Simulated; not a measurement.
## Phonons of SrZnIn in the AlB2 type

Question: is the lattice of SrZnIn in the AlB2 type stable, and if so, what are its coupling constant and resistivity?

Method: DFT LDA, scalar-relativistic, plane waves, PAW; PAW set soft_1.

The structure was built from a prototype and need not be the compound's stable phase.

## (1) The structure

Symmetry: P-6m2, No. 187, hexagonal system. The conventional cell has a = 4.749 Å, b = 4.749 Å, c = 4.987 Å, α = 90.00°, β = 90.00°, γ = 120.00°. Sr has 6 Zn at 3.71 Å and 6 In at 3.71 Å nearest. Nearest to In lie 3 Zn at 2.74 Å and 6 Sr at 3.71 Å. Nearest to Zn lie 3 In at 2.74 Å and 6 Sr at 3.71 Å. Farther neighbours are not listed.

## (2) Relaxation

The structure is brought to rest under this functional.

The input, input.yaml:

```yaml
crystal:
  lattice:
    - [4.74936, 0.0, 0.0]
    - [-2.37468, 4.11307, 0.0]
    - [0.0, 0.0, 4.98683]
  atoms:
    - { symbol: Sr, position: [0.0, 0.0, 0.0] }
    - { symbol: In, position: [0.33333333, 0.66666667, 0.5] }
    - { symbol: Zn, position: [0.66666667, 0.33333333, 0.5] }
kpoints:
  mp_grid: { grid: [9, 9, 6] }
hamiltonian:
  xc: lda
  pseudopotentials: { kind: paw, paw: { folder: soft_1 }, xc_functional: pbe }
scf:
  occupations: { method: gaussian, width: 0.1 }
output:
  forces: true
  stress: true
  eigenvalues: true
relax:
  adjacent_minimum: "off"
  f_tol: 0.005
  max_steps: 80
  cell: { stress_tol: 0.05 }
```

Launch:

```bash
$ dft run input.yaml --threads 4 --pin off --max-ram 12288MiB --backend cpu --events-out ev --progress --plain --runs-dir out
```

Numbers of over 12 decimals in the logs are rounded to 6 here.

The log of the run:

```text
Engine: dft, aarch64-unknown-linux-gnu
Pseudopotentials: kind: paw
Pseudopotential: Sr, paw, valence charge 10, recommended cutoff 420 eV (normal), soft_1/Sr.paw
Pseudopotential: In, paw, valence charge 13, recommended cutoff 420 eV (normal), soft_1/In.paw
Pseudopotential: Zn, paw, valence charge 12, recommended cutoff 420 eV (normal), soft_1/Zn.paw
Functional definition: SPW92
  exchange = slater_x
  correlation = pw_c
Crystal: 3 atoms, lattice volume = 97.415 Å³
Basis set: ecut = 420 eV, 1895 PW (Γ)
Bands: 22, of which v1, the nominal top of the filled ones, is band 18 counted from 1 (17 counted from 0)
Symmetry: 12 space group operations
Space group: P-6m2 (ITA 187), of the structure as read, at distance tolerance 4.6e-5 Å
k-points: 48 of 486 (time reversal used)
Non-local potential: Sr, projectors of the file, l = 0: 3, l = 1: 2, l = 2: 2
Non-local potential: In, projectors of the file, l = 0: 2, l = 1: 2, l = 2: 2, l = 3: 1
Non-local potential: Zn, projectors of the file, l = 0: 2, l = 1: 2, l = 2: 3, l = 3: 1
PAW form: soft (Blöchl's): semilocal exchange-correlation on the pseudo side does not see the compensation charge
PAW frozen core: Sr, regenerated for the run's functional, and the local potential with it (the file was generated under x = pbe(κ = 0.804, μ = 0.219515), c = pbe(β = 0.066725))
PAW frozen core: In, regenerated for the run's functional, and the local potential with it (the file was generated under x = pbe(κ = 0.804, μ = 0.219515), c = pbe(β = 0.066725))
PAW frozen core: Zn, regenerated for the run's functional, and the local potential with it (the file was generated under x = pbe(κ = 0.804, μ = 0.219515), c = pbe(β = 0.066725))
PAW one-centre angular grid: Sr, 110 points (default); XC on 64 Gauss nodes
PAW one-centre angular grid: In, 590 points (default); XC on 64 Gauss nodes
PAW one-centre angular grid: Zn, 590 points (default); XC on 64 Gauss nodes
Initial density: superposition of atomic densities (chi_scale 0.1, normalization cell, long waves kept (reshape's long-wave potential 0.00 eV rms))
Initial wavefunctions: pseudopotential atomic-orbital guess
Functional: x = slater, c = lda
SCF iter   1: F=—  HF=-12149.278501 eV  |F-HF|=—  |Δ(HF+E_count)|=         —  Δρ=4.66e-2  dr2=2.48e0  ethr=3.10e-3  ⟨swp⟩=7.8  Hψ=6476  notcnv=0
preconditioner: auto → Kerker (q_TF=auto, 2.300 Å⁻¹)  [metal: Δε(μ)=0.025 eV  Ē_g=11.488 eV  σ=0.100 eV  W_gap=0.14  n_scr=20 (ndim 8)  ℏωp=21.6 eV  f_vac=0.000  D(μ)=2.19/eV (n_scr^D=20)]
SCF iter   2: F=—  HF=-12148.655904 eV  |F-HF|=—  |Δ(HF+E_count)|=   6.23e-1  Δρ=1.96e-2  dr2=3.99e-1  ethr=3.10e-3  ⟨swp⟩=2.9  Hψ=2399  notcnv=0  defer=9
SCF iter   3: F=—  HF=-12148.530242 eV  |F-HF|=—  |Δ(HF+E_count)|=   1.26e-1  Δρ=1.09e-2  dr2=2.07e-1  ethr=1.14e-3  ⟨swp⟩=2.7  Hψ=2100  notcnv=0  defer=10
SCF iter   4: F=—  HF=-12148.475050 eV  |F-HF|=—  |Δ(HF+E_count)|=   5.52e-2  Δρ=4.91e-3  dr2=2.06e-2  ethr=5.92e-4  ⟨swp⟩=2.5  Hψ=1704  notcnv=0  defer=10
SCF iter   5: F=—  HF=-12148.473720 eV  |F-HF|=—  |Δ(HF+E_count)|=   1.33e-3  Δρ=2.19e-3  dr2=3.97e-3  ethr=5.90e-5  ⟨swp⟩=2.1  Hψ=1913  notcnv=0  defer=10
SCF iter   6: F=—  HF=-12148.472645 eV  |F-HF|=—  |Δ(HF+E_count)|=   1.08e-3  Δρ=6.13e-4  dr2=3.60e-4  ethr=1.13e-5  ⟨swp⟩=2.0  Hψ=1310  notcnv=0  defer=10
SCF iter   7: F=—  HF=-12148.472649 eV  |F-HF|=—  |Δ(HF+E_count)|=   4.73e-6  Δρ=1.34e-4  dr2=3.71e-5  ethr=1.03e-6  ⟨swp⟩=2.7  Hψ=1826  notcnv=0  defer=10
SCF iter   8: F=—  HF=-12148.472646 eV  |F-HF|=—  |Δ(HF+E_count)|=   3.60e-6  Δρ=3.85e-5  dr2=2.39e-6  ethr=1.06e-7  ⟨swp⟩=2.0  Hψ=1428  notcnv=0  defer=10
SCF iter   9: F=—  HF=-12148.472646 eV  |F-HF|=—  |Δ(HF+E_count)|=   9.15e-8  Δρ=1.11e-5  dr2=2.70e-7  ethr=6.84e-9  ⟨swp⟩=2.1  Hψ=1306  notcnv=0  defer=10
SCF iter  10: F=-12148.472646 eV  HF=-12148.472646 eV  |F-HF|=1.37e-8  |Δ(HF+E_count)|=   2.71e-8  Δρ=4.02e-6  dr2=3.44e-8  ethr=2.86e-10  ⟨swp⟩=8.6  Hψ=5589  notcnv=0
SCF 1 converged in 10 iterations: F = -12148.472646 eV  dr2 = 3.44e-8
  greatest PAW one-centre occupation: 0.986 electrons in one spin orbital (limit 2), on the Sr atom at site 0 (counted from 0), in its partial waves of l = 0
relax step   1: F+E_penalty+E_count = -12148.47264591 eV  Δ(F+E_penalty+E_count) = +0.000e0 eV  max|allowed force component| = 1.604e-16 eV/Å  Δτ_max = 0.0000 Å  P = -5.356 GPa  Ω = 97.415 Å³  (10 SCF iters, dr2 threshold 1.00e-7 eV, accepted)
Crystal: 3 atoms, lattice volume = 87.179 Å³
Basis set: ecut = 420 eV, 1689 PW (Γ)
Initial density: handed on by an earlier stage of this run
Initial wavefunctions: those handed on with the density
iter 1 solved again at ethr=1.61e-4 eV; its pass at ethr=3.10e-3 eV (dr2=5.62e-2 eV) is discarded
SCF iter   1: F=—  HF=-12148.780038 eV  |F-HF|=—  |Δ(HF+E_count)|=         —  Δρ=6.77e-3  dr2=5.65e-2  ethr=1.61e-4  ⟨swp⟩=1.0  Hψ=7086  notcnv=0
preconditioner: auto → Kerker (q_TF=auto, 2.343 Å⁻¹)  [metal: Δε(μ)=0.087 eV  Ē_g=12.770 eV  σ=0.100 eV  W_gap=0.44  n_scr=20 (ndim 8)  ℏωp=22.8 eV  f_vac=0.000  D(μ)=1.44/eV (n_scr^D=8)]
SCF iter   2: F=—  HF=-12148.766844 eV  |F-HF|=—  |Δ(HF+E_count)|=   1.32e-2  Δρ=2.82e-3  dr2=1.33e-2  ethr=1.61e-4  ⟨swp⟩=2.0  Hψ=1614  notcnv=0
SCF iter   3: F=—  HF=-12148.763116 eV  |F-HF|=—  |Δ(HF+E_count)|=   3.73e-3  Δρ=1.79e-3  dr2=6.92e-3  ethr=3.80e-5  ⟨swp⟩=2.0  Hψ=1695  notcnv=0  defer=1
SCF iter   4: F=—  HF=-12148.760929 eV  |F-HF|=—  |Δ(HF+E_count)|=   2.19e-3  Δρ=9.32e-4  dr2=6.58e-4  ethr=1.98e-5  ⟨swp⟩=2.0  Hψ=1452  notcnv=0  defer=1
SCF iter   5: F=—  HF=-12148.760797 eV  |F-HF|=—  |Δ(HF+E_count)|=   1.32e-4  Δρ=2.40e-4  dr2=6.00e-5  ethr=1.88e-6  ⟨swp⟩=2.4  Hψ=1603  notcnv=0  defer=1
SCF iter   6: F=—  HF=-12148.760781 eV  |F-HF|=—  |Δ(HF+E_count)|=   1.51e-5  Δρ=1.28e-4  dr2=1.02e-5  ethr=1.71e-7  ⟨swp⟩=2.9  Hψ=2008  notcnv=0  defer=1
SCF iter   7: F=—  HF=-12148.760783 eV  |F-HF|=—  |Δ(HF+E_count)|=   1.13e-6  Δρ=2.18e-5  dr2=8.09e-7  ethr=2.91e-8  ⟨swp⟩=2.8  Hψ=1756  notcnv=0  defer=1
SCF iter   8: F=-12148.760782 eV  HF=-12148.760782 eV  |F-HF|=2.64e-8  |Δ(HF+E_count)|=   1.94e-7  Δρ=6.99e-6  dr2=7.50e-8  ethr=8.57e-10  ⟨swp⟩=8.0  Hψ=5239  notcnv=0
SCF 2 converged in 8 iterations: F = -12148.760782 eV  dr2 = 7.50e-8
relax step   2: F+E_penalty+E_count = -12148.76078236 eV  Δ(F+E_penalty+E_count) = -2.881e-1 eV  max|allowed force component| = 4.071e-16 eV/Å  Δτ_max = 0.0000 Å  P = -2.979 GPa  Ω = 87.179 Å³  energy of the carried Pulay correction = +9.239e-4 eV  (8 SCF iters, dr2 threshold 3.00e-7 eV, accepted)
Crystal: 3 atoms, lattice volume = 80.264 Å³
Basis set: ecut = 420 eV, 1557 PW (Γ)
[...]
SCF iter   2: F=—  HF=-12148.868191 eV  |F-HF|=—  |Δ(HF+E_count)|=   7.38e-3  Δρ=2.26e-3  dr2=7.27e-3  ethr=8.86e-5  ⟨swp⟩=2.0  Hψ=1415  notcnv=0
SCF iter   3: F=—  HF=-12148.866038 eV  |F-HF|=—  |Δ(HF+E_count)|=   2.15e-3  Δρ=1.48e-3  dr2=3.88e-3  ethr=2.08e-5  ⟨swp⟩=2.0  Hψ=1591  notcnv=0
SCF iter   4: F=—  HF=-12148.864768 eV  |F-HF|=—  |Δ(HF+E_count)|=   1.27e-3  Δρ=7.87e-4  dr2=3.80e-4  ethr=1.11e-5  ⟨swp⟩=2.0  Hψ=1467  notcnv=0
SCF iter   5: F=—  HF=-12148.864705 eV  |F-HF|=—  |Δ(HF+E_count)|=   6.37e-5  Δρ=1.91e-4  dr2=3.14e-5  ethr=1.09e-6  ⟨swp⟩=2.0  Hψ=1561  notcnv=0
SCF iter   6: F=—  HF=-12148.864690 eV  |F-HF|=—  |Δ(HF+E_count)|=   1.43e-5  Δρ=9.98e-5  dr2=4.96e-6  ethr=8.97e-8  ⟨swp⟩=2.4  Hψ=1838  notcnv=0
SCF iter   7: F=—  HF=-12148.864691 eV  |F-HF|=—  |Δ(HF+E_count)|=   9.97e-7  Δρ=1.61e-5  dr2=3.86e-7  ethr=1.42e-8  ⟨swp⟩=2.0  Hψ=1416  notcnv=0
SCF iter   8: F=-12148.864691 eV  HF=-12148.864691 eV  |F-HF|=1.16e-8  |Δ(HF+E_count)|=   8.37e-8  Δρ=5.37e-6  dr2=3.60e-8  ethr=8.57e-10  ⟨swp⟩=8.9  Hψ=5923  notcnv=0
SCF 3 converged in 8 iterations: F = -12148.864691 eV  dr2 = 3.60e-8
relax step   3: F+E_penalty+E_count = -12148.86469115 eV  Δ(F+E_penalty+E_count) = -1.039e-1 eV  max|allowed force component| = 2.899e-16 eV/Å  Δτ_max = 0.0000 Å  P = -0.312 GPa  Ω = 80.264 Å³  energy of the carried Pulay correction = +1.607e-3 eV  (8 SCF iters, dr2 threshold 3.00e-7 eV, accepted)
[...]
relax step   4: F+E_penalty+E_count = -12148.91327420 eV  Δ(F+E_penalty+E_count) = -4.858e-2 eV  max|allowed force component| = 4.410e-16 eV/Å  Δτ_max = 0.0000 Å  P = +0.552 GPa  Ω = 77.310 Å³  energy of the carried Pulay correction = +1.910e-3 eV  (7 SCF iters, dr2 threshold 3.00e-7 eV, accepted)
[...]
relax step   5: F+E_penalty+E_count = -12148.96344585 eV  Δ(F+E_penalty+E_count) = -5.017e-2 eV  max|allowed force component| = 1.357e-16 eV/Å  Δτ_max = 0.0000 Å  P = +0.137 GPa  Ω = 75.880 Å³  energy of the carried Pulay correction = +2.057e-3 eV  (7 SCF iters, dr2 threshold 3.00e-7 eV, accepted)
[...]
relax step   6: F+E_penalty+E_count = -12148.99929638 eV  Δ(F+E_penalty+E_count) = -3.585e-2 eV  max|allowed force component| = 1.496e-16 eV/Å  Δτ_max = 0.0000 Å  P = +0.193 GPa  Ω = 73.826 Å³  energy of the carried Pulay correction = +2.276e-3 eV  (7 SCF iters, dr2 threshold 3.00e-7 eV, accepted)
[...]
relax step   7: F+E_penalty+E_count = -12148.99940113 eV  Δ(F+E_penalty+E_count) = -1.048e-4 eV  max|allowed force component| = 3.886e-16 eV/Å  Δτ_max = 0.0000 Å  P = +0.094 GPa  Ω = 73.995 Å³  energy of the carried Pulay correction = +2.258e-3 eV  (5 SCF iters, dr2 threshold 1.21e-7 eV, accepted)
[...]
relax step   8: F+E_penalty+E_count = -12148.99943638 eV  Δ(F+E_penalty+E_count) = -3.525e-5 eV  max|allowed force component| = 1.527e-16 eV/Å  Δτ_max = 0.0000 Å  P = -0.008 GPa  Ω = 74.123 Å³  energy of the carried Pulay correction = +2.243e-3 eV  (5 SCF iters, dr2 threshold 3.98e-8 eV, accepted)
Initial wavefunctions: pseudopotential atomic-orbital guess (no wavefunctions were taken with the density)
iter 1 solved again at ethr=6.71e-7 eV; its pass at ethr=3.10e-3 eV (dr2=2.35e-4 eV) is discarded
SCF iter   1: F=—  HF=-12148.998287 eV  |F-HF|=—  |Δ(HF+E_count)|=         —  Δρ=1.18e-4  dr2=1.45e-6  ethr=6.71e-7  ⟨swp⟩=3.3  Hψ=9436  notcnv=0
preconditioner: auto → Kerker (q_TF=auto, 2.408 Å⁻¹)  [metal: Δε(μ)=0.027 eV  Ē_g=13.081 eV  σ=0.100 eV  W_gap=0.15  n_scr=20 (ndim 8)  ℏωp=24.8 eV  f_vac=0.000  D(μ)=0.77/eV (n_scr^D=0)]
SCF iter   2: F=—  HF=-12148.998288 eV  |F-HF|=—  |Δ(HF+E_count)|=   8.47e-7  Δρ=1.17e-4  dr2=4.22e-6  ethr=4.15e-9  ⟨swp⟩=2.1  Hψ=1885  notcnv=0
SCF iter   3: F=—  HF=-12148.998288 eV  |F-HF|=—  |Δ(HF+E_count)|=   4.01e-7  Δρ=2.35e-5  dr2=1.04e-7  ethr=4.15e-9  ⟨swp⟩=2.0  Hψ=1397  notcnv=0
SCF iter   4: F=—  HF=-12148.998288 eV  |F-HF|=—  |Δ(HF+E_count)|=   2.47e-7  Δρ=7.27e-6  dr2=1.02e-8  ethr=2.98e-10  ⟨swp⟩=2.0  Hψ=1463  notcnv=0
SCF iter   5: F=—  HF=-12148.998288 eV  |F-HF|=—  |Δ(HF+E_count)|=   3.92e-8  Δρ=2.05e-6  dr2=1.63e-9  ethr=2.92e-11  ⟨swp⟩=2.9  Hψ=1910  notcnv=0
SCF iter   6: F=—  HF=-12148.998288 eV  |F-HF|=—  |Δ(HF+E_count)|=  3.29e-10  Δρ=3.99e-7  dr2=1.23e-10  ethr=4.66e-12  ⟨swp⟩=2.0  Hψ=1634  notcnv=0
SCF iter   7: F=-12148.998288 eV  HF=-12148.998288 eV  |F-HF|=7.28e-12  |Δ(HF+E_count)|=  2.55e-11  Δρ=1.14e-7  dr2=2.16e-11  ethr=1.00e-12  ⟨swp⟩=7.0  Hψ=5554  notcnv=0
SCF 9 converged in 7 iterations: F = -12148.998288 eV  dr2 = 2.16e-11
relax step   9: F+E_penalty+E_count = -12148.99828771 eV  Δ(F+E_penalty+E_count) = +1.149e-3 eV  max|allowed force component| = 1.511e-16 eV/Å  Δτ_max = 0.0000 Å  P = -0.015 GPa  Ω = 74.123 Å³  stress off target by 1.78e-2 GPa  SCF on the basis re-selected at this cell (its energy is not comparable with the rows above)  (7 SCF iters)
basis re-selected at this cell: Δ(F+E_penalty+E_count) = +1.149e-3 eV, ΔP = -0.007 GPa vs the last step (what re-selecting the basis moved, of the pressure what is left beyond the Pulay correction that the steps carried, after the strain that the cell walked since its last selection, with what the two solves' SCF thresholds leave and, on support functions, any second-order correction that the steps lacked; it is no measure of the basis error at this ecutwfc). The dense FFT grid was sized anew with the basis: this SCF ran on 32×32×27 points, the steps before it on 32×32×36, so part of this shift can come from that change (see relax.cell in the input reference). [rest of the remark cut]
SCF converged after 7 iterations
Free energy (F): -12148.998288 eV
Harris-Foulkes:  -12148.998288 eV  (|F-HF|=7.28e-12)
Internal energy: -12148.994446 eV  (E = F + TS)
E sigma→0 (E₀):  -12148.996367 eV
Entropy (-TS):   -0.003842 eV (-1.281 meV/atom)
Fermi energy:    9.346578 eV
--- Per-component energies (eV) ---
  E_band       = -80.880637
  E_kinetic    = 603.799857
  E_local      = -3724.381428  (includes V_loc(G=0)·N_el)
  E_nonlocal   = 1384.321767
  E_hartree    = 1347.847254
  E_xc         = -395.552334
  E_vxc        = -300.478247  (∫ρ·V_xc dr)
  E_paw        = -8483.203304  (= ΣΔE_a)
  E_vpaw       = -739.837006  (= ΣTr[D̂ρ^β])
  E_aug_tail   = -0.000195  (compensation charges beyond the density's cutoff)
  E_ewald      = -2883.961875
  E_core_change = 2.135813  (= ΣΔE_core)
  E_smearing   = -0.003842  (= −TS)
  E_closure    = -0.000000  (closes the sum)
  Σ components = -12148.998288   (vs F -12148.998288, Δ=0.00e0)
--- Forces (eV/Å), atoms counted from 1 ---
  atom   1  Sr     0.00000000     0.00000000     0.00000000
  atom   2  In    -0.00000000    -0.00000000     0.00000000
  atom   3  Zn    -0.00000000     0.00000000     0.00000000
  max |Σ_I F_I| component: 5.20e-17 eV/Å
--- Stress (GPa, compression-positive) ---
       -0.017754       0.000000       0.000000
        0.000000      -0.017754       0.000000
        0.000000       0.000000      -0.008266
  P = ⅓ Tr σ = -0.0146 GPa (-0.146 kbar)
--- Band table (eV; the first three rows and the last of 48) ---
  k-point 0: bands = [... 14 lower, 2.2176, 8.8651, 8.8651, 9.8233, 10.5938, 12.2518, 13.2739, 13.2739]
  k-point 1: bands = [... 14 lower, 2.2893, 9.1768, 9.1768, 9.6031, 10.0856, 12.1789, 12.1802, 12.1802]
  k-point 2: bands = [... 14 lower, 2.8446, 7.3957, 10.0493, 10.0493, 10.8523, 11.1999, 11.1999, 13.6801]
  k-point 47: bands = [... 14 lower, 4.5837, 5.2959, 8.3846, 8.5694, 9.1354, 12.5178, 13.7027, 13.7263]
--- Relaxed structure (8 steps of the walk, 8 accepted, 1 SCFs on fresh bases) ---
  F+E_penalty+E_count = -12148.99828771 eV   max|allowed force component| = 1.511e-16 eV/Å   (the final SCF, on the basis selected at the relaxed cell)
  cell:  # Å, volume = 74.1234 Å³
    - [4.762406, 0, 0.0]
    - [-2.381203, 4.124364, 0.0]
    - [0.0, 0.0, 3.773739]
  atoms:
    - { symbol: Sr, position: [0, 0, 0.0] }
    - { symbol: In, position: [0.333333, 0.666667, 0.500000] }
    - { symbol: Zn, position: [0.666667, 0.333333, 0.500000] }
```

The job ended after 37 s (4 threads of Arm Neoverse V1, shared host; peak memory 0.5 GiB; 2.3 min of CPU time).

The steps of the relaxation:

```
step  energy less that of the first step (eV)  largest force component (eV/Å)  pressure (GPa)  volume (Å³)
   1                                   0.0000                          0.0000           -5.36        97.41
   2                                  -0.2881                          0.0000           -2.98        87.18
   3                                  -0.3920                          0.0000           -0.31        80.26
   4                                  -0.4406                          0.0000            0.55        77.31
   5                                  -0.4908                          0.0000            0.14        75.88
   6                                  -0.5266                          0.0000            0.19        73.83
   7                                  -0.5268                          0.0000            0.09        74.00
   8                                  -0.5268                          0.0000           -0.01        74.12
  9*                                  -0.5256                          0.0000           -0.01        74.12
```

Relaxation steps marked * repeat the geometry before them on a plane-wave basis chosen anew for their cell, so energy and pressure can jump there.

The run keeps the 12 symmetry operations that it works with, so distortions that break them were not tested.

```
     cell as run  before  after   change
           a (Å)   4.749  4.762   +0.3 %
           b (Å)   4.749  4.762   +0.3 %
           c (Å)   4.987  3.774  -24.3 %
volume (Å³/atom)   32.47  24.71  -23.9 %
```

The relaxed structure:

```
Sr In Zn
1.0
     4.76241    0.00000    0.00000
    -2.38120    4.12436    0.00000
     0.00000    0.00000    3.77374
Sr In Zn
1 1 1
Direct
  0.00000 0.00000 0.00000
  0.33333 0.66667 0.50000
  0.66667 0.33333 0.50000
```

Numbers from this step:

```yaml
pressure: -0.01459 GPa
volume_per_atom: 24.71 Å³/atom
metallic_on_mesh: yes
gap_on_the_k_mesh: 0 eV
```

The largest force is now zero by symmetry and the largest stress component 0.018 GPa.

## (3) Relaxation

The cell moved far, so the relaxation is started again from the new cell to confirm it.

input.yaml, the sections that differ from step 2:

```yaml
crystal:
  lattice:
    - [4.7624056113, 0.0, 0.0]
    - [-2.3812028057, 4.1243642425, 0.0]
    - [0.0, 0.0, 3.7737385825]
  atoms:
    - { symbol: Sr, position: [0.0, 0.0, 0.0] }
    - { symbol: In, position: [0.3333333333, 0.6666666667, 0.5] }
    - { symbol: Zn, position: [0.6666666667, 0.3333333333, 0.5] }
kpoints:
  mp_grid: { grid: [9, 9, 8] }
# hamiltonian, scf, output, relax: as in step 2
```

The log of the run:

```text
[the first part of the log is left out]
  E_paw        = -8483.132820  (= ΣΔE_a)
  E_vpaw       = -739.739887  (= ΣTr[D̂ρ^β])
  E_aug_tail   = -0.000189  (compensation charges beyond the density's cutoff)
  E_ewald      = -2865.728226
  E_core_change = 2.135813  (= ΣΔE_core)
  E_smearing   = -0.008432  (= −TS)
  E_closure    = -0.000000  (closes the sum)
  Σ components = -12148.972471   (vs F -12148.972471, Δ=0.00e0)
[...]
--- Stress (GPa, compression-positive) ---
       -0.002321       0.000000       0.000000
        0.000000      -0.002321       0.000000
        0.000000       0.000000       0.026987
  P = ⅓ Tr σ = 0.0074 GPa (0.074 kbar)
--- Band table (eV; the first three rows and the last of 60) ---
[...]
--- Relaxed structure (5 steps of the walk, 4 accepted, 1 SCFs on fresh bases) ---
[...]
cell:  # Å, volume = 74.9265 Å³
    - [4.731224, 2.8678329476001387e-11, 0.0]
    - [-2.365612, 4.097360, 0.0]
    - [0.0, 0.0, 3.865074]
  atoms:
    - { symbol: Sr, position: [0, 0, 0.0] }
    - { symbol: In, position: [0.333333, 0.666667, 0.500000] }
    - { symbol: Zn, position: [0.666667, 0.333333, 0.500000] }
```

Wall time 22 s (4 threads); peak memory 0.47 GiB.

The steps of the relaxation:

```
step  energy less that of the first step (eV)  largest force component (eV/Å)  pressure (GPa)  volume (Å³)
   1                                   0.0000                          0.0000            0.09        74.12
   2                                  -0.0036                          0.0000            0.04        74.55
   3                                  -0.0048                          0.0000            0.02        74.89
   4                                  -0.0047                          0.0000           -0.06        75.05
   5                                  -0.0048                          0.0000            0.01        74.93
   6                                  -0.0048                          0.0000            0.01        74.93
```

The log counts 1 steps on a newly chosen plane-wave basis, not all of them marked here; energy and pressure can jump at such steps. Relaxation step 4 was tried and not accepted.

```
conventional cell, symmetrised  before  after  change
                         a (Å)   4.762  4.731  -0.7 %
                         b (Å)   4.762  4.731  -0.7 %
                         c (Å)   3.774  3.865  +2.4 %
              volume (Å³/atom)   24.71  24.98  +1.1 %
```

Final coordinates:

```
Sr In Zn
1.0
     4.73122    0.00000    0.00000
    -2.36561    4.09736    0.00000
     0.00000    0.00000    3.86507
Sr In Zn
1 1 1
Direct
  0.00000 0.00000 0.00000
  0.33333 0.66667 0.50000
  0.66667 0.33333 0.50000
```

Numbers from this step:

```
pressure        : 0.007448 GPa
volume per atom : 24.98 Å³/atom
```

The largest force is now zero by symmetry and the largest stress component 0.027 GPa.

(Part 1 of 3 ends here.)

[Logs are printed without paths, hosts, clocks, repeated set-up lines and the standing remarks that a program may print on its own settings, such as how far it seeks lower states.]

[Hosts, paths, dates, database ids (printed as entryN), source tags and the programs' standing remarks are cut or masked in the printed files.]
